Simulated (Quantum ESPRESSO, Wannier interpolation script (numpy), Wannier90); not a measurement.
# 1T MoSe2 monolayer: intrinsic spin Hall effect, part 3 of 3

Aim: the intrinsic spin Hall conductivity of 1T MoSe2 monolayer and its change with filling.

Quantum ESPRESSO and Wannier90; PBE, plane waves, spinors with spin–orbit coupling; Wannier interpolation.

So far. Step 3 (Relaxation): Over 8 geometries the lattice constant goes from 3.297 to 3.274 Å and the thickness between the outer atoms from 3.42 to 3.46 Å; the total force ends at 0.004 eV/Å. Step 4 (Self-consistent run): The run, held to time reversal, converged; its Fermi energy lies at 2.76 eV on this program's zero.

## 10. Berry-phase sums

Level of this step: Wannier interpolation of PBE plane-wave DFT on spinors with spin-orbit coupling, PseudoDojo norm-conserving fully relativistic potentials; rigid bands, intrinsic parts (Wannier interpolation script (numpy)).

Now the model is summed over the zone. Several meshes show the convergence; the finer ones use the symmetry of the state to skip equivalent points.

A script takes Wannier90's subspace and gauge as they are, with no iterations of its own, and reads the exact spin matrices. Pairs of states closer than 0.02 eV are damped in the spin and orbital sums (the key broadening serves the optics alone). Meshes are rounded to multiples of the Wannier mesh, and the results are averaged over the point group, which imposes its zeros and equalities. The cell holds 16.2 Å along the normal, vacuum included. Logs give S/cm of that cell; tables and results give the sheet's conductance, and components with a current or field along the normal have no meaning.

berry.in reads:

```
seed = w
model = wannier90
reduce_mesh = true
fermi_energy = 2.78728
temperature = 100
threads = 4
meshes = 60 60 1  125 125 1  185 185 1
outer_window = -12.48 24.19
frozen_window = -12.48 5.88
broadening = 0.05
filled_bands = 18
```

Launch:

```bash
$ python berry.py berry.in
```

The program printed:

```text
Wannier interpolation of Berry-phase quantities

 bands 94, functions 28, k-points 25 (5 5 1), neighbours 8
 states in the outer window: 82 to 92; frozen: 24 to 26
 subspace: Omega_I = 34.6589 A^2 [...]; least singular value of the projections 2.58e-01; [...]; share on the trial orbitals 0.9607
 total spread 44.8385 A^2
   n      centre (A)                     spread (A^2)
   1    0.0000    0.0000    8.0800     2.6200
   2    0.0000    0.0000    8.0800     2.6200
   3    0.0000    0.0000    8.0800     1.4617
   4    0.0000    0.0000    8.0800     1.4617
   5    0.0000    0.0000    8.0800     1.3497
   6    0.0000    0.0000    8.0800     1.3497
[...]
sums are averaged over 24 operations of the point group (12 with time reversal)
 model ready after 1 s

 anomalous Hall conductivity at the Fermi level (S/cm)
   mesh            T = 0: yz          zx          xy    |  T: yz          zx          xy       seconds   points summed
   60   60    1          0.0         0.0         0.0  |         0.0         0.0         0.0       1.4      3600
  125  125    1          0.0         0.0         0.0  |         0.0         0.0         0.0       0.7      1625
  185  185    1          0.0         0.0         0.0  |         0.0         0.0         0.0       1.3      3325
 mesh 60 60 1: spin Hall z:xy x:yz y:zx    -205.1      -3.9       8.6; orbital     390.7      42.3     714.6; Nernst   0.000   0.000   0.000
 mesh 125 125 1: spin Hall z:xy x:yz y:zx    -213.4      -3.9       8.8; orbital     393.7      42.9     713.3; Nernst   0.000   0.000   0.000
 mesh 185 185 1: spin Hall z:xy x:yz y:zx    -211.9      -3.9       8.8; orbital     395.0      42.6     712.0; Nernst   0.000   0.000   0.000
 largest part removed by the averaging on the shifted mesh 60 60 1 (noise of model and mesh): ahc 0, shc 3, ohc 5

 at the Fermi level, T = 100 K: states below 18.144, density of states 1.639 /eV a cell
[...]
plasma energies xx yy zz (eV):    2.279    2.279    0.000
[...]
spin Hall conductivity ((hbar/e) S/cm); rows current, columns field
   x       -15.2        0.0        0.0
             0.0       15.2       -3.9
             0.0       -8.8        0.0
   y         0.0       15.2        3.9
            15.2        0.0        0.0
             8.8        0.0        0.0
   z         0.0     -211.9        0.0
           211.9        0.0        0.0
             0.0        0.0        0.0
 orbital (atom-centred) Hall conductivity ((hbar/e) S/cm); rows current, columns field
   x       131.8        0.0        0.0
             0.0     -131.8       42.6
             0.0     -712.0        0.0
   y         0.0     -131.8      -42.6
          -131.8        0.0        0.0
           712.0        0.0        0.0
   z         0.0      395.0        0.0
          -395.0        0.0        0.0
             0.0        0.0        0.0
[...]
hybrid Wannier centres of the lowest 18 bands of the model
   normal  place   least direct gap (eV)   Z2
   b3      0.0          0.112                  0

 done after 5 s
```

Run time: 5.1 s. Hardware: 4 threads of Arm Neoverse V2, shared host; peak memory 0.19 GiB; 14 s of CPU time.

The coarse mesh showed a gap, so the Fermi energy was left as typed; on the dense mesh the bands cross it and the electron count is off, so these sums are not taken as properties.

This step gave:

```yaml
least_singular_value_of_the_projections: 0.2583
miss_along_the_path_near_the_fermi_energy_r_m_s: 0.0434 eV
miss_along_the_path_near_the_fermi_energy_largest: 0.1748 eV
```

## 11. Spin Hall conductivity by postw90

postw90 gives one component by its own formula, as a check of size and sign.

w.win reads:

```
(the same file with)
berry = true
berry_task = shc
shc_method = qiao
berry_kmesh = 55 55 1
shc_alpha = 1
shc_beta = 2
shc_gamma = 3
kubo_adpt_smr = false
kubo_smr_fixed_en_width = 0.05
fermi_energy_min = 1.7873
fermi_energy_max = 3.7873
fermi_energy_step = 0.1
```

Launch:

```bash
$ OMP_NUM_THREADS=1 mpirun -n 4 postw90.x w > shc.out
```

The program printed:

```text
[excerpt: banners, tables of k-points and intermediate centres left out]
                                    SYSTEM
                                    ------
                              Lattice Vectors (Ang)
                    a_1     3.274349   0.000000   0.000000
                    a_2    -1.637174   2.835669   0.000000
                    a_3     0.000000   0.000000  16.160000
                   Unit Cell Volume:     150.04510  (Ang^3)
                        Reciprocal-Space Vectors (Ang^-1)
                    b_1     1.918912   1.107884  -0.000000
                    b_2     0.000000   2.215768   0.000000
                    b_3     0.000000  -0.000000   0.388811
 *----------------------------------------------------------------------------*
 |   Site       Fractional Coordinate          Cartesian Coordinate (Ang)     |
 +----------------------------------------------------------------------------+
 | mo   1   0.00000   0.00000   0.50000   |    0.00000   0.00000   8.08000    |
 | se   1   0.33333   0.66667   0.60692   |   -0.00000   1.89045   9.80780    |
 | se   2   0.66667   0.33333   0.39308   |    1.63717   0.94522   6.35220    |
 *----------------------------------------------------------------------------*
 *-------------------------------- POSTW90 -----------------------------------*
 |  Number of Wannier Functions               :                28             |
 |  Number of electrons per state             :                 1             |
 |  Scissor shift applied to conduction bands :             0.000             |
 |  Number of valence bands                   :       not defined             |
 |  Fermi energy     :      21 steps from    1.787 to    3.787 eV             |
 |  Output verbosity (1=low, 5=high)          :                 1             |
[... cut ...]
 | Completeness relation is fully satisfied [Eq. (B1), PRB 56, 12847 (1997)]  |
 +----------------------------------------------------------------------------+
 |                  b_k Vectors (Ang^-1) and Weights (Ang^2)                  |
 |                  ----------------------------------------                  |
 |            No.         b_k(x)      b_k(y)      b_k(z)        w_b           |
 |            ---        --------------------------------     --------        |
 +----------------------------------------------------------------------------+
 |                           b_k Directions (Ang^-1)                          |
 |                           -----------------------                          |
 |            No.           x           y           z                         |
 |            ---        --------------------------------                     |
 +----------------------------------------------------------------------------+
 Reading restart information from file w.chk :
 written on   at 00:06:30 ... done
 Reading overlaps from w.mmn in get_AA_R
 Computed and read Wannier centres different. This can happen for guiding_centres=T
 Reading spin matrices from w.spn in get_SS_R : Created
 Reading spin matrices from w.spn in get_SHC_R : Created
 Reading overlaps from w.mmn in get_SHC_R
 Properties calculated in module  b e r r y
   * Spin Hall Conductivity
     Qiao's SHC (Phys.Rev.B 98.214402)
     Fermi energy scan
 Calculation started
 Interpolation grid: 55 55 1
 Using fixed smearing
       fixed smearing width    0.050 eV
 Output data files related to Spin Hall conductivity:
   * w-shc-fermiscan.dat
 All done: postw90 exiting
```

T = 0 K, mesh [55, 55, 1]. Table of spin Hall conductivity, z:xy by shift of the Fermi energy, zero at the Fermi energy typed for the model:

```csv
shift of the Fermi energy (eV),"spin Hall conductivity, z:xy ((hbar/e) e²/h)"
-1.000,-0.192
-0.900,-0.164
-0.800,-0.172
-0.700,-0.203
-0.600,-0.248
-0.500,-0.326
-0.400,-0.44
-0.300,-0.64
-0.200,-1.12
-0.100,-1.37
0.000,-0.712
0.100,-0.174
0.200,0.12
0.300,-0.516
0.400,-1.69
0.500,-0.189
0.600,0.646
0.700,0.69
0.800,1.50
0.900,1.24
1.000,0.481
```

The scan is centred on the Fermi energy typed for the model. At zero temperature and on this coarse mesh it is a rough check.

## 12. What came out

```yaml
hall_conductivities: none obtained
```

No Hall value is taken from this chain: the electron count at the typed Fermi energy is off, as told above.

[Logs and program files are shortened in this print: banners, set-up blocks, solver, clock and traceback lines can be left out without a mark of their own.]

[Logs are printed without paths, hosts, clocks, repeated set-up lines and the standing remarks that a program may print on its own settings, such as how far it seeks lower states.]

[Hosts, paths, dates, database ids (printed as entryN), source tags and the programs' standing remarks are cut or masked in the printed files.]

[Where a cell is said to come from a database of computed structures, the database is the Materials Project.]

[Lattice constants of own cells that a recipe calls measured were typed without a cited source.]

[This study's Quantum ESPRESSO runs used version 7.5.]
